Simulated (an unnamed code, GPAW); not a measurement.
**Ballistic transport through a Ag chain with two Mg atoms in line, from relaxation to T(E)**

Wanted: T(E) of a Ag chain with two Mg atoms in line at a relaxed geometry in two programs, beside the unrelaxed structure.

Main program and level: GPAW 26.7.0 and the unnamed code; unnamed-code plane waves; relaxation of the junction with the lead ends held, in the first sound run; inputs show where later runs differ.

### 1. Starting point

The cell holds 16 atoms: 14 Ag and 2 Mg. Its edges and angles: a = 9.000 Å, b = 9.000 Å, c = 43.128 Å, α = 90.0°, β = 90.0°, γ = 90.0°. Regions: left lead, 7 atoms (7 Ag); channel, 2 atoms (2 Mg); right lead, 7 atoms (7 Ag). Vacuum lies along a and b. The structure is stacked along c, and the current runs across the ab planes.

As a file:

```cif
data_structure
_symmetry_space_group_name_H-M 'P 1'
_symmetry_Int_Tables_number 1
_cell_length_a 9.0000
_cell_length_b 9.0000
_cell_length_c 43.1284
_cell_angle_alpha 90.000
_cell_angle_beta 90.000
_cell_angle_gamma 90.000
_cell_volume 3493.40
loop_
_atom_site_label
_atom_site_type_symbol
_atom_site_fract_x
_atom_site_fract_y
_atom_site_fract_z
_atom_site_occupancy
Ag1 Ag 0.50000 0.50000 0.03084 1
Ag2 Ag 0.50000 0.50000 0.09251 1
Ag3 Ag 0.50000 0.50000 0.15419 1
Ag4 Ag 0.50000 0.50000 0.21587 1
Ag5 Ag 0.50000 0.50000 0.27754 1
Ag6 Ag 0.49802 0.50210 0.33994 1
Ag7 Ag 0.50344 0.50606 0.40063 1
Mg8 Mg 0.50181 0.49878 0.46423 1
Mg9 Mg 0.49765 0.50045 0.53414 1
Ag10 Ag 0.49936 0.50373 0.59950 1
Ag11 Ag 0.50191 0.50115 0.66066 1
Ag12 Ag 0.50000 0.50000 0.72246 1
Ag13 Ag 0.50000 0.50000 0.78413 1
Ag14 Ag 0.50000 0.50000 0.84581 1
Ag15 Ag 0.50000 0.50000 0.90749 1
Ag16 Ag 0.50000 0.50000 0.96916 1
```

### 2. Relaxing the atoms

Transmission follows bond lengths closely, so the atoms between the held lead ends are relaxed first, from a slightly shaken start that lets symmetry break.

Contents of input.yaml:

```yaml
crystal:
  lattice:
    - [9.0, 0.0, 0.0]
    - [0.0, 9.0, 0.0]
    - [0.0, 0.0, 43.1284]
  atoms:
    - { symbol: Ag, position: [0.5, 0.5, 0.0308381484] }
    - { symbol: Ag, position: [0.5, 0.5, 0.0925144452] }
    - { symbol: Ag, position: [0.5, 0.5, 0.1541907421] }
    - { symbol: Ag, position: [0.5, 0.5, 0.2158670389] }
    - { symbol: Ag, position: [0.5, 0.5, 0.2775433357] }
    - { symbol: Ag, position: [0.4980175877, 0.5021026116, 0.3399426045] }
    - { symbol: Ag, position: [0.5034364058, 0.506059487, 0.4006279927] }
    - { symbol: Mg, position: [0.501813924, 0.4987792611, 0.4642290125] }
    - { symbol: Mg, position: [0.4976538029, 0.5004538745, 0.5341432735] }
    - { symbol: Ag, position: [0.4993617633, 0.5037341669, 0.5995008753] }
    - { symbol: Ag, position: [0.5019078122, 0.5011504081, 0.6606584461] }
    - { symbol: Ag, position: [0.5, 0.5, 0.7224566643] }
    - { symbol: Ag, position: [0.5, 0.5, 0.7841329611] }
    - { symbol: Ag, position: [0.5, 0.5, 0.8458092579] }
    - { symbol: Ag, position: [0.5, 0.5, 0.9074855548] }
    - { symbol: Ag, position: [0.5, 0.5, 0.9691618516] }
kpoints:
  mp_grid: { grid: [1, 1, 2] }
hamiltonian:
  xc: pbe
scf:
  occupations: { method: fermi_dirac, width: 0.1 }
relax:
  f_tol: 0.03
  max_steps: 80
  constraints: [{ sites: [0, 1, 2, 3, 4, 11, 12, 13, 14, 15] }]
```

Run with:

```sh
> dft run input.yaml --threads 4 --pin off --max-ram 8192MiB --backend cpu --events-out ev --progress --plain --runs-dir out
```

Numbers of over 12 decimals in the logs are rounded to 6 here.

The log of the run:

```text
Engine: dft, aarch64-unknown-linux-gnu
Pseudopotentials: kind: paw
Pseudopotential: Ag, paw, valence charge 19, recommended cutoff 420 eV (normal), Ag.paw
Pseudopotential: Mg, paw, valence charge 10, recommended cutoff 420 eV (normal), Mg.paw
Functional definition: PBE
  parameter kappa = 0.804
  parameter beta = 0.066725
  exchange = pbe_x(kappa = kappa, mu = beta*pi^2/3)
  correlation = pbe_c(beta = beta)
Crystal: 16 atoms, lattice volume = 3493.400 Å³
Basis set: ecut = 420 eV, 68157 PW (Γ), exchange–correlation on 128×128×600 points (8 copies of the dense FFT grid, shifted against one another)
Bands: 172, of which v1, the nominal top of the filled ones, is band 143 counted from 1 (142 counted from 0)
Symmetry: 1 space group operations
Space group: P1 (ITA 1), of the structure as read, at distance tolerance 1.5e-4 Å
k-points: 2
Non-local potential: Ag, projectors of the file, l = 0: 3, l = 1: 2, l = 2: 2, l = 3: 1
Non-local potential: Mg, projectors of the file, l = 0: 3, l = 1: 2, l = 2: 1
PAW form: soft (Blöchl's): semilocal exchange-correlation on the pseudo side does not see the compensation charge
PAW one-centre angular grid: Ag, 590 points (default); XC on 64 Gauss nodes
PAW one-centre angular grid: Mg, 110 points (default); XC on 64 Gauss nodes
Initial density: superposition of atomic densities (neutral atoms: chi_scale 0, normalization atom), corrected by the library's trained network
Initial wavefunctions: pseudopotential atomic-orbital guess
Functional: x = pbe(κ = 0.804, μ = 0.219515), c = pbe(β = 0.066725)
SCF iter   1: F=—  HF=-110094.905947 eV  |F-HF|=—  |Δ(HF+E_count)|=         —  Δρ=1.31e-3  dr2=1.54e0  ethr=1.77e-3  ⟨swp⟩=11.5  Hψ=1642  notcnv=0  defer=7
preconditioner: auto → LDOS  [metal: Δε(μ)=0.348 eV  Ē_g=5.888 eV  σ=0.100 eV  W_gap=0.47  n_scr=364 (ndim 8)  ℏωp=7.9 eV  f_vac=0.782  D(μ)=6.28/eV (n_scr^D=6)  β→1.0]
SCF iter   2: F=—  HF=-110094.859114 eV  |F-HF|=—  |Δ(HF+E_count)|=   4.68e-2  Δρ=1.34e-3  dr2=7.07e-2  ethr=5.38e-4  ⟨swp⟩=3.5  Hψ=443  notcnv=0  defer=21
SCF iter   3: F=—  HF=-110094.855801 eV  |F-HF|=—  |Δ(HF+E_count)|=   3.31e-3  Δρ=1.22e-3  dr2=4.51e-2  ethr=2.47e-5  ⟨swp⟩=2.0  Hψ=638  notcnv=0  defer=21
SCF iter   4: F=—  HF=-110094.842712 eV  |F-HF|=—  |Δ(HF+E_count)|=   1.31e-2  Δρ=1.35e-4  dr2=5.68e-4  ethr=1.58e-5  ⟨swp⟩=2.5  Hψ=575  notcnv=0  defer=21
SCF iter   5: F=—  HF=-110094.843054 eV  |F-HF|=—  |Δ(HF+E_count)|=   3.42e-4  Δρ=6.09e-5  dr2=1.44e-4  ethr=1.99e-7  ⟨swp⟩=2.0  Hψ=649  notcnv=0  defer=21
SCF iter   6: F=-110094.843038 eV  HF=-110094.843040 eV  |F-HF|=2.38e-6  |Δ(HF+E_count)|=   1.43e-5  Δρ=1.77e-5  dr2=1.01e-5  ethr=7.87e-9  ⟨swp⟩=3.0  Hψ=1407  notcnv=0
SCF 1 converged in 6 iterations: F = -110094.843038 eV  dr2 = 1.01e-5
  greatest PAW one-centre occupation: 1.000 electrons in one spin orbital (limit 2), on the Ag atom at site 6 (counted from 0), in its partial waves of l = 0
relax step   1: F+E_penalty+E_count = -110094.84303777 eV  Δ(F+E_penalty+E_count) = +0.000e0 eV  max|allowed force component| = 6.660e-1 eV/Å  Δτ_max = 0.0000 Å  (6 SCF iters, dr2 threshold 2.25e-5 eV, accepted)
Initial density: handed on by an earlier stage of this run
Initial wavefunctions: those handed on with the density
iter 1 solved again at ethr=4.37e-6 eV; its pass at ethr=3.10e-3 eV (dr2=1.25e-2 eV) is discarded
SCF iter   1: F=—  HF=-110094.926085 eV  |F-HF|=—  |Δ(HF+E_count)|=         —  Δρ=4.49e-4  dr2=1.62e-2  ethr=4.37e-6  ⟨swp⟩=2.5  Hψ=1120  notcnv=0  defer=21
preconditioner: auto → LDOS  [metal: Δε(μ)=0.048 eV  Ē_g=5.714 eV  σ=0.100 eV  W_gap=0.12  n_scr=364 (ndim 8)  ℏωp=7.9 eV  f_vac=0.782  D(μ)=6.34/eV (n_scr^D=6)  β→1.0]
SCF iter   2: F=—  HF=-110094.927975 eV  |F-HF|=—  |Δ(HF+E_count)|=   1.89e-3  Δρ=5.96e-4  dr2=2.10e-2  ethr=4.37e-6  ⟨swp⟩=3.0  Hψ=717  notcnv=0  defer=21
SCF iter   3: F=—  HF=-110094.923835 eV  |F-HF|=—  |Δ(HF+E_count)|=   4.14e-3  Δρ=2.05e-4  dr2=1.78e-3  ethr=4.37e-6  ⟨swp⟩=2.0  Hψ=637  notcnv=0  defer=21
SCF iter   4: F=—  HF=-110094.923456 eV  |F-HF|=—  |Δ(HF+E_count)|=   3.78e-4  Δρ=4.40e-5  dr2=1.47e-4  ethr=6.22e-7  ⟨swp⟩=2.0  Hψ=673  notcnv=0  defer=21
SCF iter   5: F=-110094.923423 eV  HF=-110094.923423 eV  |F-HF|=6.64e-7  |Δ(HF+E_count)|=   3.34e-5  Δρ=7.86e-6  dr2=2.65e-6  ethr=9.69e-9  ⟨swp⟩=3.0  Hψ=1299  notcnv=0
SCF 2 converged in 5 iterations: F = -110094.923423 eV  dr2 = 2.65e-6
relax step   2: F+E_penalty+E_count = -110094.92342348 eV  Δ(F+E_penalty+E_count) = -8.039e-2 eV  max|allowed force component| = 3.312e-1 eV/Å  Δτ_max = 0.0620 Å  (5 SCF iters, dr2 threshold 2.77e-5 eV, accepted)
SCF iter   1: F=—  HF=-110094.945488 eV  |F-HF|=—  |Δ(HF+E_count)|=         —  Δρ=4.01e-4  dr2=1.17e-2  ethr=4.99e-5  ⟨swp⟩=4.5  Hψ=742  notcnv=0  defer=23
preconditioner: auto → LDOS  [metal: Δε(μ)=0.051 eV  Ē_g=5.724 eV  σ=0.100 eV  W_gap=0.13  n_scr=364 (ndim 8)  ℏωp=7.9 eV  f_vac=0.782  D(μ)=6.34/eV (n_scr^D=6)  β→1.0]
SCF iter   2: F=—  HF=-110094.946851 eV  |F-HF|=—  |Δ(HF+E_count)|=   1.36e-3  Δρ=5.37e-4  dr2=1.65e-2  ethr=4.09e-6  ⟨swp⟩=2.0  Hψ=711  notcnv=0  defer=25
SCF iter   3: F=—  HF=-110094.944002 eV  |F-HF|=—  |Δ(HF+E_count)|=   2.85e-3  Δρ=2.02e-4  dr2=2.22e-3  ethr=4.09e-6  ⟨swp⟩=2.0  Hψ=633  notcnv=0  defer=25
SCF iter   4: F=—  HF=-110094.943976 eV  |F-HF|=—  |Δ(HF+E_count)|=   2.55e-5  Δρ=3.41e-5  dr2=2.61e-4  ethr=7.77e-7  ⟨swp⟩=2.0  Hψ=591  notcnv=0  defer=25
SCF iter   5: F=—  HF=-110094.943986 eV  |F-HF|=—  |Δ(HF+E_count)|=   9.63e-6  Δρ=4.50e-5  dr2=1.16e-4  ethr=9.11e-8  ⟨swp⟩=2.0  Hψ=574  notcnv=0  defer=25
SCF iter   6: F=-110094.943957 eV  HF=-110094.943958 eV  |F-HF|=1.24e-6  |Δ(HF+E_count)|=   2.75e-5  Δρ=3.90e-6  dr2=1.61e-6  ethr=2.40e-9  ⟨swp⟩=3.0  Hψ=1499  notcnv=0
SCF 3 converged in 6 iterations: F = -110094.943957 eV  dr2 = 1.61e-6
relax step   3: F+E_penalty+E_count = -110094.94395695 eV  Δ(F+E_penalty+E_count) = -2.053e-2 eV  max|allowed force component| = 2.593e-2 eV/Å  Δτ_max = 0.0568 Å  (6 SCF iters, dr2 threshold 6.86e-6 eV, accepted)
[... from here on, the SCF cycles and remarks between the steps are left out ...]
relax step   4: F+E_penalty+E_count = -110094.94395806 eV  Δ(F+E_penalty+E_count) = -1.114e-6 eV  max|allowed force component| = 2.585e-2 eV/Å  Δτ_max = 0.0000 Å  (3 SCF iters, accepted)
relax step   5: F+E_penalty+E_count = -110094.94429041 eV  Δ(F+E_penalty+E_count) = -3.324e-4 eV  max|allowed force component| = 4.353e-3 eV/Å  Δτ_max = 0.0114 Å  (6 SCF iters, accepted)
relax step   6: F+E_penalty+E_count = -110094.94436467 eV  Δ(F+E_penalty+E_count) = -7.426e-5 eV  max|allowed force component| = 4.891e-3 eV/Å  Δτ_max = 0.0099 Å  (5 SCF iters, accepted)
relax step   7: F+E_penalty+E_count = -110094.94445077 eV  Δ(F+E_penalty+E_count) = -8.610e-5 eV  max|allowed force component| = 5.514e-3 eV/Å  Δτ_max = 0.0112 Å  (5 SCF iters, accepted)
relax step   8: F+E_penalty+E_count = -110094.94455635 eV  Δ(F+E_penalty+E_count) = -1.056e-4 eV  max|allowed force component| = 6.212e-3 eV/Å  Δτ_max = 0.0123 Å  (5 SCF iters, accepted)
relax step   9: F+E_penalty+E_count = -110094.94615309 eV  Δ(F+E_penalty+E_count) = -1.597e-3 eV  max|allowed force component| = 1.013e-2 eV/Å  Δτ_max = 0.1216 Å  (7 SCF iters, accepted)
relax step  10: F+E_penalty+E_count = -110094.94663087 eV  Δ(F+E_penalty+E_count) = -4.778e-4 eV  max|allowed force component| = 1.192e-2 eV/Å  Δτ_max = 0.0241 Å  (6 SCF iters, accepted)
SCF iter   1: F=—  HF=-110094.955529 eV  |F-HF|=—  |Δ(HF+E_count)|=         —  Δρ=7.38e-4  dr2=2.55e-2  ethr=7.93e-5  ⟨swp⟩=5.0  Hψ=818  notcnv=0  defer=25
preconditioner: auto → LDOS  [metal: Δε(μ)=0.042 eV  Ē_g=5.729 eV  σ=0.100 eV  W_gap=0.10  n_scr=364 (ndim 8)  ℏωp=7.9 eV  f_vac=0.782  D(μ)=6.34/eV (n_scr^D=6)  β→1.0]
SCF iter   2: F=—  HF=-110094.955704 eV  |F-HF|=—  |Δ(HF+E_count)|=   1.75e-4  Δρ=6.34e-4  dr2=1.99e-2  ethr=8.90e-6  ⟨swp⟩=3.0  Hψ=740  notcnv=0  defer=25
SCF iter   3: F=—  HF=-110094.949735 eV  |F-HF|=—  |Δ(HF+E_count)|=   5.97e-3  Δρ=1.05e-4  dr2=5.16e-4  ethr=6.97e-6  ⟨swp⟩=2.0  Hψ=576  notcnv=0  defer=25
SCF iter   4: F=—  HF=-110094.949793 eV  |F-HF|=—  |Δ(HF+E_count)|=   5.88e-5  Δρ=7.99e-5  dr2=2.35e-4  ethr=1.80e-7  ⟨swp⟩=2.0  Hψ=606  notcnv=0  defer=25
SCF iter   5: F=—  HF=-110094.949779 eV  |F-HF|=—  |Δ(HF+E_count)|=   1.48e-5  Δρ=1.70e-5  dr2=1.20e-5  ethr=8.23e-8  ⟨swp⟩=2.0  Hψ=593  notcnv=0  defer=25
SCF iter   6: F=—  HF=-110094.950068 eV  |F-HF|=—  |Δ(HF+E_count)|=   2.89e-4  Δρ=8.23e-6  dr2=2.45e-6  ethr=4.18e-9  ⟨swp⟩=2.5  Hψ=577  notcnv=0  defer=25
SCF iter   7: F=—  HF=-110094.950067 eV  |F-HF|=—  |Δ(HF+E_count)|=   8.36e-8  Δρ=1.92e-6  dr2=3.54e-7  ethr=8.56e-10  ⟨swp⟩=2.0  Hψ=606  notcnv=0  defer=25
SCF iter   8: F=-110094.950068 eV  HF=-110094.950068 eV  |F-HF|=3.05e-8  |Δ(HF+E_count)|=   9.65e-8  Δρ=9.65e-7  dr2=6.64e-8  ethr=3.50e-11  ⟨swp⟩=4.0  Hψ=1086  notcnv=0
SCF 11 converged in 8 iterations: F = -110094.950068 eV  dr2 = 6.64e-8
relax step  11: F+E_penalty+E_count = -110094.95006750 eV  Δ(F+E_penalty+E_count) = -3.437e-3 eV  max|allowed force component| = 9.164e-3 eV/Å  Δτ_max = 0.1954 Å  (8 SCF iters, accepted)
SCF converged after 8 iterations
Free energy (F): -110094.950068 eV
Harris-Foulkes:  -110094.950068 eV  (|F-HF|=3.05e-8)
Internal energy: -110094.747784 eV  (E = F + TS)
E sigma→0 (E₀):  -110094.848926 eV
Entropy (-TS):   -0.202283 eV (-12.643 meV/atom)
Fermi energy:    -3.068971 eV
--- Per-component energies (eV) ---
  E_band       = -9204.795922
  E_kinetic    = 7543.944065
  E_local      = -103741.581733  (includes V_loc(G=0)·N_el)
  E_nonlocal   = 1336.937670
  E_hartree    = 47426.241733
  E_xc         = -2613.315237
  E_vxc        = -3315.484074  (∫ρ·V_xc dr)
  E_paw        = -55248.154936  (= ΣΔE_a)
  E_vpaw       = -5881.107336  (= ΣTr[D̂ρ^β])
  E_aug_tail   = 0.004401  (compensation charges beyond the density's cutoff)
  E_ewald      = -4798.823747
  E_smearing   = -0.202283  (= −TS)
  E_closure    = 0.000000  (closes the sum)
  Σ components = -110094.950068   (vs F -110094.950068, Δ=0.00e0)
--- Forces (eV/Å), atoms counted from 1 ---
  atom   1  Ag    -0.00007769    -0.00003703     0.00618045
  atom   2  Ag     0.00056767     0.00018339    -0.00729220
  atom   3  Ag     0.00251485     0.00082589     0.01075029
  atom   4  Ag    -0.02066450    -0.00662572    -0.00990992
  atom   5  Ag     0.02527820     0.00774230     0.18194814
  atom   6  Ag    -0.00455198    -0.00147290     0.00916438
  atom   7  Ag    -0.00029406    -0.00022895    -0.00349075
  atom   8  Mg    -0.00004755     0.00024325     0.00386226
  atom   9  Mg     0.00013577    -0.00159968    -0.00698918
  atom  10  Ag    -0.00247973     0.00116403     0.00528371
  atom  11  Ag     0.00537815    -0.00274084    -0.00578131
  atom  12  Ag    -0.01622272     0.00799344    -0.18481623
  atom  13  Ag     0.01216359    -0.00626464     0.01070946
  atom  14  Ag    -0.00136139     0.00072089    -0.01073845
  atom  15  Ag    -0.00033480     0.00017559     0.00732414
  atom  16  Ag     0.00002632    -0.00003337    -0.00618110
  max |Σ_I F_I| component: 4.56e-5 eV/Å
--- Relaxed structure (11 steps of the walk, 11 accepted, 0 SCFs on fresh bases) ---
  F+E_penalty+E_count = -110094.95006750 eV   max|allowed force component| = 9.164e-3 eV/Å
  atoms:
    - { symbol: Ag, position: [0.5, 0.5, 0.0308381484] }
    - { symbol: Ag, position: [0.5, 0.5, 0.092514] }
    - { symbol: Ag, position: [0.5, 0.5, 0.1541907421] }
    - { symbol: Ag, position: [0.5, 0.5, 0.215867] }
    - { symbol: Ag, position: [0.5, 0.5, 0.2775433357] }
    - { symbol: Ag, position: [0.456148, 0.485802, 0.339338] }
    - { symbol: Ag, position: [0.509184, 0.501676, 0.401562] }
    - { symbol: Mg, position: [0.500498, 0.498790, 0.462730] }
    - { symbol: Mg, position: [0.498438, 0.499202, 0.535996] }
    - { symbol: Ag, position: [0.493676, 0.501994, 0.597159] }
    - { symbol: Ag, position: [0.525127, 0.486922, 0.660105] }
    - { symbol: Ag, position: [0.5, 0.5, 0.722457] }
    - { symbol: Ag, position: [0.5, 0.5, 0.784133] }
    - { symbol: Ag, position: [0.5, 0.5, 0.8458092579] }
    - { symbol: Ag, position: [0.5, 0.5, 0.9074855548] }
    - { symbol: Ag, position: [0.5, 0.5, 0.969162] }
```

The job ended after 2.9 min (4 threads of Arm Neoverse V1, shared host; peak memory 4.9 GiB; 11 min of CPU time).

Step by step:

```
step  energy less that of the first step (eV)  largest force component (eV/Å)
   1                                   0.0000                          0.6660
   2                                  -0.0804                          0.3312
   3                                  -0.1009                          0.0259
   4                                  -0.1009                          0.0258
   5                                  -0.1013                          0.0044
   6                                  -0.1013                          0.0049
   7                                  -0.1014                          0.0055
   8                                  -0.1015                          0.0062
   9                                  -0.1031                          0.0101
  10                                  -0.1036                          0.0119
  11                                  -0.1070                          0.0092
```

The atoms that moved most (Å):

```
atom      dx      dy      dz  length
 Ag6  -0.377  -0.147  -0.026   0.405
Ag11   0.209  -0.128  -0.024   0.246
Ag10  -0.051  -0.016  -0.101   0.114
 Mg9   0.007  -0.011   0.080   0.081
 Ag7   0.052  -0.039   0.040   0.077
 Mg8  -0.012   0.000  -0.065   0.066
```

This step gave:

| Item | Value |
| --- | --- |
| free energy | -110094.9501 eV |
| smearing term TS | 0.2023 eV |
| symmetry operations | 1 |

The relaxation lowered the energy of the cell by 0.107 eV.

[end of part 1 of 4]

[Logs are printed without paths, hosts, clocks, repeated set-up lines and the standing remarks that a program may print on its own settings, such as how far it seeks lower states.]

[Hosts, paths, dates, database ids (printed as entryN), source tags and the programs' standing remarks are cut or masked in the printed files.]
